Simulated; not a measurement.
# λ, α²F and ρ(T) of ZnRe in the Bh ordering

How good a conductor is ZnRe in the Bh ordering when only phonons scatter, and how much computing does the answer need?

Method: DFT PBEsol, scalar-relativistic, plane waves, PAW.

The structure was built from a prototype and need not be the compound's stable phase.

### 1. Starting point

It takes space group P-6m2 (No. 187, hexagonal). The conventional cell has a = 2.763 Å, b = 2.763 Å, c = 4.512 Å, α = 90.00°, β = 90.00°, γ = 120.00°. Nearest to Re lie 6 Re at 2.76 Å and 6 Zn at 2.76 Å. Nearest to Zn lie 6 Zn at 2.76 Å and 6 Re at 2.76 Å. Farther neighbours are not listed.

### 2. Rough relaxation

Large forces or a large pressure at the start call for a first relaxation with loose thresholds.

File input.yaml:

```yaml
crystal:
  lattice:
    - [2.76295, 0.0, 0.0]
    - [-1.38147, 2.39278, 0.0]
    - [0.0, 0.0, 4.5119]
  atoms:
    - { symbol: Re, position: [0.33333333, 0.66666667, 0.25] }
    - { symbol: Zn, position: [0.66666667, 0.33333333, 0.75] }
kpoints:
  mp_grid: { grid: [9, 9, 4] }
hamiltonian:
  xc: pbesol
scf:
  occupations: { method: gaussian, width: 0.1 }
output:
  forces: true
  stress: true
  eigenvalues: true
relax:
  adjacent_minimum: "off"
  f_tol: 0.05
  max_steps: 80
  cell: { stress_tol: 0.5 }
```

The run is started by

```console
$ dft run input.yaml --threads 4 --pin off --max-ram 8192MiB --backend cpu --events-out ev --progress --plain --runs-dir out
```

Numbers of over 12 decimals in the logs are rounded to 6 here.

The program printed:

```text
The last accepted step is kept in <dir> (removed where the run ends without a failure and the disk answers)
Engine: dft, aarch64-unknown-linux-gnu
Pseudopotentials: kind: paw
Pseudopotential: Re, paw, valence charge 15, recommended cutoff 420 eV (normal), Re.paw
Pseudopotential: Zn, paw, valence charge 12, recommended cutoff 420 eV (normal), Zn.paw
Functional definition: PBEsol
  exchange = pbesol_x
  correlation = pbesol_c
Crystal: 2 atoms, lattice volume = 29.829 Å³
Basis set: ecut = 420 eV, 573 PW (Γ), exchange–correlation on 40×40×64 points (8 copies of the dense FFT grid, shifted against one another)
Bands: 18, of which v1, the nominal top of the filled ones, is band 14 counted from 1 (13 counted from 0)
Symmetry: 12 space group operations
Space group: P-6m2 (ITA 187), of the structure as read, at distance tolerance 3.1e-5 Å
k-points: 36 of 324 (time reversal used)
Non-local potential: Re, projectors of the file, l = 0: 3, l = 1: 2, l = 2: 2, l = 3: 1
Non-local potential: Zn, projectors of the file, l = 0: 2, l = 1: 2, l = 2: 3, l = 3: 1
PAW form: soft (Blöchl's): semilocal exchange-correlation on the pseudo side does not see the compensation charge
PAW frozen core: Re, regenerated for the run's functional, and the local potential with it (the file was generated under x = pbe(κ = 0.804, μ = 0.219515), c = pbe(β = 0.066725))
PAW frozen core: Zn, regenerated for the run's functional, and the local potential with it (the file was generated under x = pbe(κ = 0.804, μ = 0.219515), c = pbe(β = 0.066725))
PAW one-centre angular grid: Re, 590 points (default); XC on 64 Gauss nodes
PAW one-centre angular grid: Zn, 590 points (default); XC on 64 Gauss nodes
Initial density: superposition of atomic densities (neutral atoms: chi_scale 0, normalization atom), corrected by the library's trained network
Initial wavefunctions: pseudopotential atomic-orbital guess
Functional: x = pbesol(κ = 0.804, μ = 0.123457), c = pbesol(β = 0.046)
SCF iter   1: F=—  HF=-14017.615046 eV  |F-HF|=—  |Δ(HF+E_count)|=         —  Δρ=1.04e-2  dr2=6.13e-2  ethr=1.77e-3  ⟨swp⟩=5.0  Hψ=3141  notcnv=0
preconditioner: auto → none  [metal: Δε(μ)=0.073 eV  Ē_g=9.928 eV  σ=0.100 eV  W_gap=0.37  n_scr=8 (ndim 8)  ℏωp=29.6 eV  f_vac=0.000  D(μ)=1.42/eV (n_scr^D=10)  sad-step TF]
SCF iter   2: F=—  HF=-14017.608554 eV  |F-HF|=—  |Δ(HF+E_count)|=   6.49e-3  Δρ=7.09e-3  dr2=4.07e-2  ethr=2.27e-4  ⟨swp⟩=1.0  Hψ=937  notcnv=0
SCF iter   3: F=—  HF=-14017.601897 eV  |F-HF|=—  |Δ(HF+E_count)|=   6.66e-3  Δρ=4.65e-3  dr2=8.64e-3  ethr=1.51e-4  ⟨swp⟩=2.3  Hψ=1050  notcnv=0
SCF iter   4: F=—  HF=-14017.599159 eV  |F-HF|=—  |Δ(HF+E_count)|=   2.74e-3  Δρ=9.20e-4  dr2=1.14e-4  ethr=3.20e-5  ⟨swp⟩=2.0  Hψ=1205  notcnv=0  defer=1
SCF iter   5: F=—  HF=-14017.599121 eV  |F-HF|=—  |Δ(HF+E_count)|=   3.79e-5  Δρ=1.82e-4  dr2=5.44e-6  ethr=4.23e-7  ⟨swp⟩=2.0  Hψ=892  notcnv=0  defer=1
SCF iter   6: F=—  HF=-14017.599121 eV  |F-HF|=—  |Δ(HF+E_count)|=   2.02e-7  Δρ=1.76e-5  dr2=1.11e-7  ethr=2.01e-8  ⟨swp⟩=2.1  Hψ=858  notcnv=0  defer=1
SCF iter   7: F=-14017.599121 eV  HF=-14017.599121 eV  |F-HF|=1.36e-8  |Δ(HF+E_count)|=   1.55e-8  Δρ=6.21e-6  dr2=1.69e-8  ethr=3.70e-10  ⟨swp⟩=4.8  Hψ=2367  notcnv=0
SCF 1 converged in 7 iterations: F = -14017.599121 eV  dr2 = 1.69e-8
  greatest PAW one-centre occupation: 0.999 electrons in one spin orbital (limit 2), on the Re atom at site 0 (counted from 0), in its partial waves of l = 0
relax step   1: F+E_penalty+E_count = -14017.59912103 eV  Δ(F+E_penalty+E_count) = +0.000e0 eV  max|allowed force component| = 3.238e-17 eV/Å  Δτ_max = 0.0000 Å  P = -11.761 GPa  Ω = 29.829 Å³  (7 SCF iters, dr2 threshold 1.00e-7 eV, accepted)
Crystal: 2 atoms, lattice volume = 26.529 Å³
Basis set: ecut = 420 eV, 549 PW (Γ), exchange–correlation on 40×40×64 points (8 copies of the dense FFT grid, shifted against one another)
Initial density: handed on by an earlier stage of this run
Initial wavefunctions: those handed on with the density
iter 1 solved again at ethr=2.66e-4 eV; its pass at ethr=3.10e-3 eV (dr2=7.17e-2 eV) is discarded
SCF iter   1: F=—  HF=-14017.580042 eV  |F-HF|=—  |Δ(HF+E_count)|=         —  Δρ=1.52e-2  dr2=7.34e-2  ethr=2.66e-4  ⟨swp⟩=1.0  Hψ=3792  notcnv=0
preconditioner: auto → none  [metal: Δε(μ)=0.030 eV  Ē_g=10.671 eV  σ=0.100 eV  W_gap=0.17  n_scr=2 (ndim 8)  ℏωp=31.4 eV  f_vac=0.000  D(μ)=2.01/eV (n_scr^D=22)]
SCF iter   2: F=—  HF=-14017.564566 eV  |F-HF|=—  |Δ(HF+E_count)|=   1.55e-2  Δρ=2.41e-3  dr2=6.09e-4  ethr=2.66e-4  ⟨swp⟩=2.0  Hψ=1124  notcnv=0
SCF iter   3: F=—  HF=-14017.563633 eV  |F-HF|=—  |Δ(HF+E_count)|=   9.33e-4  Δρ=1.86e-3  dr2=4.86e-4  ethr=2.25e-6  ⟨swp⟩=2.0  Hψ=1277  notcnv=0
SCF iter   4: F=—  HF=-14017.563567 eV  |F-HF|=—  |Δ(HF+E_count)|=   6.53e-5  Δρ=5.23e-4  dr2=7.14e-5  ethr=1.80e-6  ⟨swp⟩=2.0  Hψ=826  notcnv=0
SCF iter   5: F=—  HF=-14017.563534 eV  |F-HF|=—  |Δ(HF+E_count)|=   3.37e-5  Δρ=1.70e-4  dr2=6.38e-6  ethr=2.65e-7  ⟨swp⟩=2.0  Hψ=874  notcnv=0
SCF iter   6: F=—  HF=-14017.563534 eV  |F-HF|=—  |Δ(HF+E_count)|=   3.10e-7  Δρ=3.12e-5  dr2=2.07e-7  ethr=7.41e-10  ⟨swp⟩=5.2  Hψ=3446  notcnv=0
SCF iter   7: F=-14017.563534 eV  HF=-14017.563534 eV  |F-HF|=4.00e-8  |Δ(HF+E_count)|=   4.80e-8  Δρ=1.11e-5  dr2=4.41e-8  ethr=7.41e-10  ⟨swp⟩=4.0  Hψ=2255  notcnv=0
SCF 2 converged in 7 iterations: F = -14017.563534 eV  dr2 = 4.41e-8
relax step   2: F+E_penalty+E_count = -14017.56353385 eV  Δ(F+E_penalty+E_count) = +3.559e-2 eV  max|allowed force component| = 1.388e-16 eV/Å  Δτ_max = 0.0000 Å  P = +18.449 GPa  Ω = 26.529 Å³  energy of the carried Pulay correction = +2.872e-3 eV  (7 SCF iters, dr2 threshold 2.00e-7 eV, rejected (line search))
Crystal: 2 atoms, lattice volume = 28.445 Å³
iter 1 solved again at ethr=1.04e-4 eV; its pass at ethr=3.10e-3 eV (dr2=2.81e-2 eV) is discarded
SCF iter   1: F=—  HF=-14017.668347 eV  |F-HF|=—  |Δ(HF+E_count)|=         —  Δρ=8.86e-3  dr2=2.84e-2  ethr=1.04e-4  ⟨swp⟩=1.0  Hψ=3646  notcnv=0
preconditioner: auto → none  [metal: Δε(μ)=0.111 eV  Ē_g=10.375 eV  σ=0.100 eV  W_gap=0.45  n_scr=8 (ndim 8)  ℏωp=30.3 eV  f_vac=0.000  D(μ)=1.53/eV (n_scr^D=22)]
SCF iter   2: F=—  HF=-14017.661806 eV  |F-HF|=—  |Δ(HF+E_count)|=   6.54e-3  Δρ=1.70e-3  dr2=4.06e-4  ethr=1.04e-4  ⟨swp⟩=2.0  Hψ=1130  notcnv=0
SCF iter   3: F=—  HF=-14017.661344 eV  |F-HF|=—  |Δ(HF+E_count)|=   4.62e-4  Δρ=1.20e-3  dr2=2.26e-4  ethr=1.51e-6  ⟨swp⟩=2.0  Hψ=1230  notcnv=0
SCF iter   4: F=—  HF=-14017.661308 eV  |F-HF|=—  |Δ(HF+E_count)|=   3.66e-5  Δρ=3.18e-4  dr2=2.03e-5  ethr=8.36e-7  ⟨swp⟩=2.0  Hψ=825  notcnv=0
SCF iter   5: F=—  HF=-14017.661301 eV  |F-HF|=—  |Δ(HF+E_count)|=   6.63e-6  Δρ=9.02e-5  dr2=7.75e-7  ethr=7.54e-8  ⟨swp⟩=2.1  Hψ=915  notcnv=0
SCF iter   6: F=—  HF=-14017.661299 eV  |F-HF|=—  |Δ(HF+E_count)|=   1.62e-6  Δρ=1.33e-5  dr2=3.46e-8  ethr=2.87e-9  ⟨swp⟩=2.2  Hψ=979  notcnv=0
SCF iter   7: F=-14017.661299 eV  HF=-14017.661299 eV  |F-HF|=2.36e-10  |Δ(HF+E_count)|=   9.44e-9  Δρ=1.19e-6  dr2=3.53e-10  ethr=7.41e-12  ⟨swp⟩=3.8  Hψ=2920  notcnv=0
SCF 3 converged in 7 iterations: F = -14017.661299 eV  dr2 = 3.53e-10
relax step   3: F+E_penalty+E_count = -14017.66129941 eV  Δ(F+E_penalty+E_count) = -6.218e-2 eV  max|allowed force component| = 1.203e-16 eV/Å  Δτ_max = 0.0000 Å  P = -1.613 GPa  Ω = 28.445 Å³  energy of the carried Pulay correction = +1.165e-3 eV  (7 SCF iters, accepted)
[...]
relax step   4: F+E_penalty+E_count = -14017.66243205 eV  Δ(F+E_penalty+E_count) = -1.133e-3 eV  max|allowed force component| = 9.714e-17 eV/Å  Δτ_max = 0.0000 Å  P = -0.032 GPa  Ω = 28.261 Å³  energy of the carried Pulay correction = +1.324e-3 eV  (6 SCF iters, dr2 threshold 2.00e-7 eV, accepted)
Basis set: ecut = 420 eV, 549 PW (Γ), exchange–correlation on 40×40×60 points (8 copies of the dense FFT grid, shifted against one another)
Initial wavefunctions: pseudopotential atomic-orbital guess (no wavefunctions were taken with the density)
iter 1 solved again at ethr=4.25e-8 eV; its pass at ethr=3.10e-3 eV (dr2=1.15e-5 eV) is discarded
SCF iter   1: F=—  HF=-14017.661227 eV  |F-HF|=—  |Δ(HF+E_count)|=         —  Δρ=1.55e-4  dr2=1.09e-6  ethr=4.25e-8  ⟨swp⟩=2.4  Hψ=4664  notcnv=0
preconditioner: auto → none  [metal: Δε(μ)=0.109 eV  Ē_g=10.318 eV  σ=0.100 eV  W_gap=0.47  n_scr=8 (ndim 8)  ℏωp=30.4 eV  f_vac=0.000  D(μ)=1.72/eV (n_scr^D=22)]
SCF iter   2: F=—  HF=-14017.661200 eV  |F-HF|=—  |Δ(HF+E_count)|=   2.64e-5  Δρ=1.02e-4  dr2=9.04e-7  ethr=4.04e-9  ⟨swp⟩=2.4  Hψ=1154  notcnv=0
SCF iter   3: F=—  HF=-14017.661200 eV  |F-HF|=—  |Δ(HF+E_count)|=   1.13e-7  Δρ=2.73e-5  dr2=1.06e-7  ethr=3.35e-9  ⟨swp⟩=2.1  Hψ=891  notcnv=0
iter 4 did not close the SCF: its close was put off for the readings that it lacked (scf_convergence_deferred on its scf_iter line)
SCF iter   4: F=-14017.661200 eV  HF=-14017.661200 eV  |F-HF|=3.49e-10  |Δ(HF+E_count)|=   8.16e-8  Δρ=4.17e-6  dr2=1.51e-9  ethr=3.93e-10  ⟨swp⟩=2.0  Hψ=961  notcnv=0
iter 5 did not close the SCF: its close was put off for the readings that it lacked (scf_convergence_deferred on its scf_iter line)
SCF iter   5: F=-14017.661200 eV  HF=-14017.661200 eV  |F-HF|=1.27e-11  |Δ(HF+E_count)|=  5.57e-10  Δρ=1.07e-6  dr2=1.01e-10  ethr=5.61e-12  ⟨swp⟩=1.3  Hψ=710  notcnv=0
SCF iter   6: F=-14017.661200 eV  HF=-14017.661200 eV  |F-HF|=7.28e-12  |Δ(HF+E_count)|=  2.18e-11  Δρ=9.92e-8  dr2=4.17e-12  ethr=1.00e-12  ⟨swp⟩=2.4  Hψ=1969  notcnv=0
SCF 5 converged in 6 iterations: F = -14017.661200 eV  dr2 = 4.17e-12
relax step   5: F+E_penalty+E_count = -14017.66120021 eV  Δ(F+E_penalty+E_count) = +1.232e-3 eV  max|allowed force component| = 9.252e-17 eV/Å  Δτ_max = 0.0000 Å  P = -0.050 GPa  Ω = 28.261 Å³  stress off target by 5.10e-2 GPa  SCF on the basis re-selected at this cell (its energy is not comparable with the rows above)  (6 SCF iters)
basis re-selected at this cell: Δ(F+E_penalty+E_count) = +1.232e-3 eV, ΔP = -0.018 GPa vs the last step (what re-selecting the basis moved, of the pressure what is left beyond the Pulay correction that the steps carried, after the strain that the cell walked since its last selection, with what the two solves' SCF thresholds leave and, on support functions, any second-order correction that the steps lacked; it is no measure of the basis error at this ecutwfc). The dense FFT grid was sized anew with the basis: this SCF ran on 20×20×30 points, the steps before it on 20×20×32, so part of this shift can come from that change (see relax.cell in the input reference). [rest of the remark cut]
SCF converged after 6 iterations
Free energy (F): -14017.661200 eV
Harris-Foulkes:  -14017.661200 eV  (|F-HF|=7.28e-12)
Internal energy: -14017.652579 eV  (E = F + TS)
E sigma→0 (E₀):  -14017.656890 eV
Entropy (-TS):   -0.008621 eV (-4.311 meV/atom)
Fermi energy:    18.408959 eV
--- Per-component energies (eV) ---
  E_band       = -18.729032
  E_kinetic    = 672.631156
  E_local      = -2235.217772  (includes V_loc(G=0)·N_el)
  E_nonlocal   = 662.429336
  E_hartree    = 886.924365
  E_xc         = -538.094289
  E_vxc        = -358.064438  (∫ρ·V_xc dr)
  E_paw        = -10317.613478  (= ΣΔE_a)
  E_vpaw       = -534.355610  (= ΣTr[D̂ρ^β])
  E_aug_tail   = -0.000439  (compensation charges beyond the density's cutoff)
  E_ewald      = -3149.742074
  E_core_change = 1.030616  (= ΣΔE_core)
  E_smearing   = -0.008621  (= −TS)
  E_closure    = -0.000000  (closes the sum)
  Σ components = -14017.661200   (vs F -14017.661200, Δ=0.00e0)
--- Forces (eV/Å), atoms counted from 1 ---
  atom   1  Re    -0.00000000     0.00000000     0.00000000
  atom   2  Zn     0.00000000    -0.00000000    -0.00000000
  max |Σ_I F_I| component: 3.70e-17 eV/Å
--- Stress (GPa, compression-positive) ---
       -0.050980       0.000000      -0.000000
        0.000000      -0.050980       0.000000
       -0.000000       0.000000      -0.047986
  P = ⅓ Tr σ = -0.0500 GPa (-0.500 kbar)
--- Band table (eV; the first three rows and the last of 36) ---
  k-point 0: bands = [... 10 lower, 13.1899, 16.7579, 17.0137, 17.0137, 20.2444, 20.2444, 23.4070, 32.4239]
  k-point 1: bands = [... 10 lower, 12.4991, 15.6916, 17.0595, 17.0595, 20.2112, 20.2112, 25.5778, 32.4001]
  k-point 2: bands = [... 10 lower, 11.5021, 15.1031, 17.1074, 17.1074, 20.1759, 20.1759, 27.9010, 32.2956]
  k-point 35: bands = [... 10 lower, 15.0126, 15.7385, 16.3897, 18.6001, 19.7523, 23.3770, 24.6388, 25.5259]
--- Relaxed structure (4 steps of the walk, 3 accepted, 1 SCFs on fresh bases) ---
  F+E_penalty+E_count = -14017.66120021 eV   max|allowed force component| = 9.252e-17 eV/Å   (the final SCF, on the basis selected at the relaxed cell)
  cell:  # Å, volume = 28.2605 Å³
    - [2.708875, -2.8302567709731387e-6, 0.0]
    - [-1.354435, 2.345956, 0.0]
    - [0.0, 0.0, 4.447041]
  atoms:
    - { symbol: Re, position: [0.333333, 0.666667, 0.25] }
    - { symbol: Zn, position: [0.666667, 0.333333, 0.75] }
```

The job ended after 4.2 s (4 threads of Arm Neoverse V1, shared host; peak memory 0.33 GiB).

Step by step:

| step | energy less that of the first step (eV) | largest force component (eV/Å) | pressure (GPa) | volume (Å³) |
| --- | --- | --- | --- | --- |
| 1 | 0.0000 | 0.0000 | -11.76 | 29.83 |
| 2 | 0.0356 | 0.0000 | 18.45 | 26.53 |
| 3 | -0.0622 | 0.0000 | -1.61 | 28.44 |
| 4 | -0.0633 | 0.0000 | -0.03 | 28.26 |
| 5* | -0.0621 | 0.0000 | -0.05 | 28.26 |

Relaxation steps marked * repeat the geometry before them on a plane-wave basis chosen anew for their cell, so energy and pressure can jump there. Relaxation step 2 was tried and not accepted.

Forces are held to the 12 operations that the run works with; a distortion that breaks them can't arise in this run.

| conventional cell, symmetrised | before | after | change |
| --- | --- | --- | --- |
| a (Å) | 2.763 | 2.709 | -2.0 % |
| b (Å) | 2.763 | 2.709 | -2.0 % |
| c (Å) | 4.512 | 4.447 | -1.4 % |
| volume (Å³/atom) | 14.91 | 14.13 | -5.3 % |

The relaxed structure:

```xyz
2
Lattice="2.7089 0.0000 0.0000 -1.3544 2.3460 0.0000 0.0000 0.0000 4.4470" Properties=species:S:1:pos:R:3 pbc="T T T"
Re    0.0000    1.5640    1.1118
Zn    1.3544    0.7820    3.3353
```

Numbers from this step:

```yaml
pressure: -0.04998 GPa
volume_per_atom: 14.13 Å³
metallic_on_mesh: yes
gap_on_the_k_mesh: 0 eV
```

The largest force is now zero by symmetry and the largest stress component 0.051 GPa.

### 3. Relaxing cell and atoms

Lattice constant and positions set the bands and the force constants, so the cell is relaxed first.

File input.yaml:

```yaml
crystal:
  lattice:
    - [2.7088754862, -2.8303e-06, 0.0]
    - [-1.354435292, 2.3459564019, 0.0]
    - [0.0, 0.0, 4.4470412836]
  atoms:
    - { symbol: Re, position: [0.3333333333, 0.6666666667, 0.25] }
    - { symbol: Zn, position: [0.6666666667, 0.3333333333, 0.75] }
kpoints:
  mp_grid: { grid: [12, 12, 8] }
hamiltonian:
  xc: pbesol
scf:
  occupations: { method: gaussian, width: 0.1 }
output:
  forces: true
  stress: true
  eigenvalues: true
  write_density: true
  write_potential: true
  elf: true
  volumetric_format: npy
relax:
  adjacent_minimum: "off"
  f_tol: 0.005
  max_steps: 80
  cell: { stress_tol: 0.05 }
```

The program printed:

```text
[the first part of the log is left out]
  E_xc         = -538.203408
  E_vxc        = -358.211883  (∫ρ·V_xc dr)
  E_paw        = -10317.406693  (= ΣΔE_a)
  E_vpaw       = -533.977859  (= ΣTr[D̂ρ^β])
  E_aug_tail   = -0.000417  (compensation charges beyond the density's cutoff)
  E_ewald      = -3153.973878
  E_core_change = 1.030616  (= ΣΔE_core)
  E_smearing   = -0.004857  (= −TS)
  E_closure    = 0.000000  (closes the sum)
  Σ components = -14017.686386   (vs F -14017.686386, Δ=0.00e0)
[...]
--- Stress (GPa, compression-positive) ---
       -0.022611       0.000000       0.000000
       -0.000000      -0.022611       0.000000
        0.000000       0.000000      -0.023033
  P = ⅓ Tr σ = -0.0228 GPa (-0.228 kbar)
--- Band table (eV; the first three rows and the last of 95) ---
[...]
--- Relaxed structure (3 steps of the walk, 3 accepted, 1 SCFs on fresh bases) ---
[...]
cell:  # Å, volume = 28.1546 Å³
    - [2.714708, -2.8363872640945607e-6, 0]
    - [-1.357352, 2.351008, -2.548540532838113e-19]
    - [0, -4.831063762875132e-19, 4.411358]
  atoms:
    - { symbol: Re, position: [0.333333, 0.666667, 0.25] }
    - { symbol: Zn, position: [0.666667, 0.333333, 0.75] }
```

Elapsed: 7.2 s, on 4 threads; peak memory 0.4 GiB.

Step by step:

| step | energy less that of the first step (eV) | largest force component (eV/Å) | pressure (GPa) | volume (Å³) |
| --- | --- | --- | --- | --- |
| 1 | 0.0000 | 0.0000 | -0.62 | 28.26 |
| 2 | -0.0020 | 0.0000 | 0.20 | 28.12 |
| 3 | -0.0022 | 0.0000 | -0.02 | 28.15 |
| 4 | -0.0021 | 0.0000 | -0.02 | 28.15 |

The log counts 1 steps on a newly chosen plane-wave basis, not all of them marked here; energy and pressure can jump at such steps.

| conventional cell, symmetrised | before | after | change |
| --- | --- | --- | --- |
| a (Å) | 2.709 | 2.715 | +0.2 % |
| b (Å) | 2.709 | 2.715 | +0.2 % |
| c (Å) | 4.447 | 4.411 | -0.8 % |
| volume (Å³/atom) | 14.13 | 14.08 | -0.4 % |

The relaxed structure:

```xyz
2
Lattice="2.7147 0.0000 0.0000 -1.3574 2.3510 0.0000 0.0000 0.0000 4.4114" Properties=species:S:1:pos:R:3 pbc="T T T"
Re    0.0000    1.5673    1.1028
Zn    1.3574    0.7837    3.3085
```

This step gave:

- pressure: -0.02275 GPa
- volume per atom: 14.08 Å³

Valence density in the ac plane at fractional y = 0.333, with atoms of Zn within 0.2 Å of it. It is the smooth field of the valence electrons, not physical close to the nuclei.

Ten steps, logarithmic in the rise over the least value, from '_' (0 e/Å³) to '@' (39 e/Å³):
```
________________........____
______________..::::::....__
____________..::--====--::..
__________..::==**####++--..
..________..--++%%@@@@##==::
..________..--++%%@@@@##==::
..________..::++##%%%%**==::
____________..--++**++==::..
____________..::::----::..__
______________..........____
____________________________
____________________________
____________________________
............________________
..::::::::....____________..
::------::::....________....
::--------::....________....
::--------::....________....
::::----::::....________....
....::::......____________..
__........__________________
____________________________
____________________________
```
Columns run along a (2.7 Å), rows up along c (4.4 Å). Atoms in or near the plane, at fractional coordinates: Zn at (0.67, 0.75).

ELF in the ac plane at fractional y = 0.333, with atoms of Zn within 0.2 Å of it. It is the smooth field of the valence electrons, not physical close to the nuclei.

Ten even steps from '_' (0.00) to '@' (0.53):
```
++++++++++++++============++
==++++++++====----::----====
====++++==----::..____..----
----====----::..________..--
----====----::____________::
----====----::____________::
----====----::__________..--
--========----..________::--
==++++++======--::....::--==
++++++++++++======----======
**++++++++**++++++====++++**
++========++**############**
==--------==**##%%%%%%%%##++
----========++**%%%%%%##**==
==++****++++++**##%%%%##++==
**##%%%%##**++**##%%%%##++++
##@@@@@@%%##++**######**++++
**%%@@@@%%**++**########++++
++**####**++++**##%%%%##++++
======++====++**##%%%%##**==
==--------==++##%%%%%%%%**++
====----==++**##%%%%%%%%##**
++++====++********++++******
```
Columns run along a (2.7 Å), rows up along c (4.4 Å). Atoms in or near the plane, at fractional coordinates: Zn at (0.67, 0.75).

Electrostatic potential energy in the ac plane at fractional y = 0.333, with atoms of Zn within 0.2 Å of it. With pseudopotentials it is smooth inside the atoms' cores, unlike the true potential.

Ten even steps from '0' (-25 eV) to '9' (19 eV):
```
99999998777899
99999986444568
99999853212246
89999742000125
79998631000014
79998631000013
79999631000024
89999742101235
99999974323357
99999997655689
99999999988999
99999999999999
88888999999999
87667889999998
65445789999998
53223578999987
42113578999987
53223578999987
64334689999987
76556789999998
87778899999999
98889999999999
99999999999999
```
Columns run along a (2.7 Å; values clipped at the 3rd and 97th percentile), rows up along c (4.4 Å). Atoms in or near the plane, at fractional coordinates: Zn at (0.67, 0.75).

The largest force is now zero by symmetry and the largest stress component 0.023 GPa.

(Part 1 of 4 ends here.)

[Logs are printed without paths, hosts, clocks, repeated set-up lines and the standing remarks that a program may print on its own settings, such as how far it seeks lower states.]

[Hosts, paths, dates, database ids (printed as entryN), source tags and the programs' standing remarks are cut or masked in the printed files.]
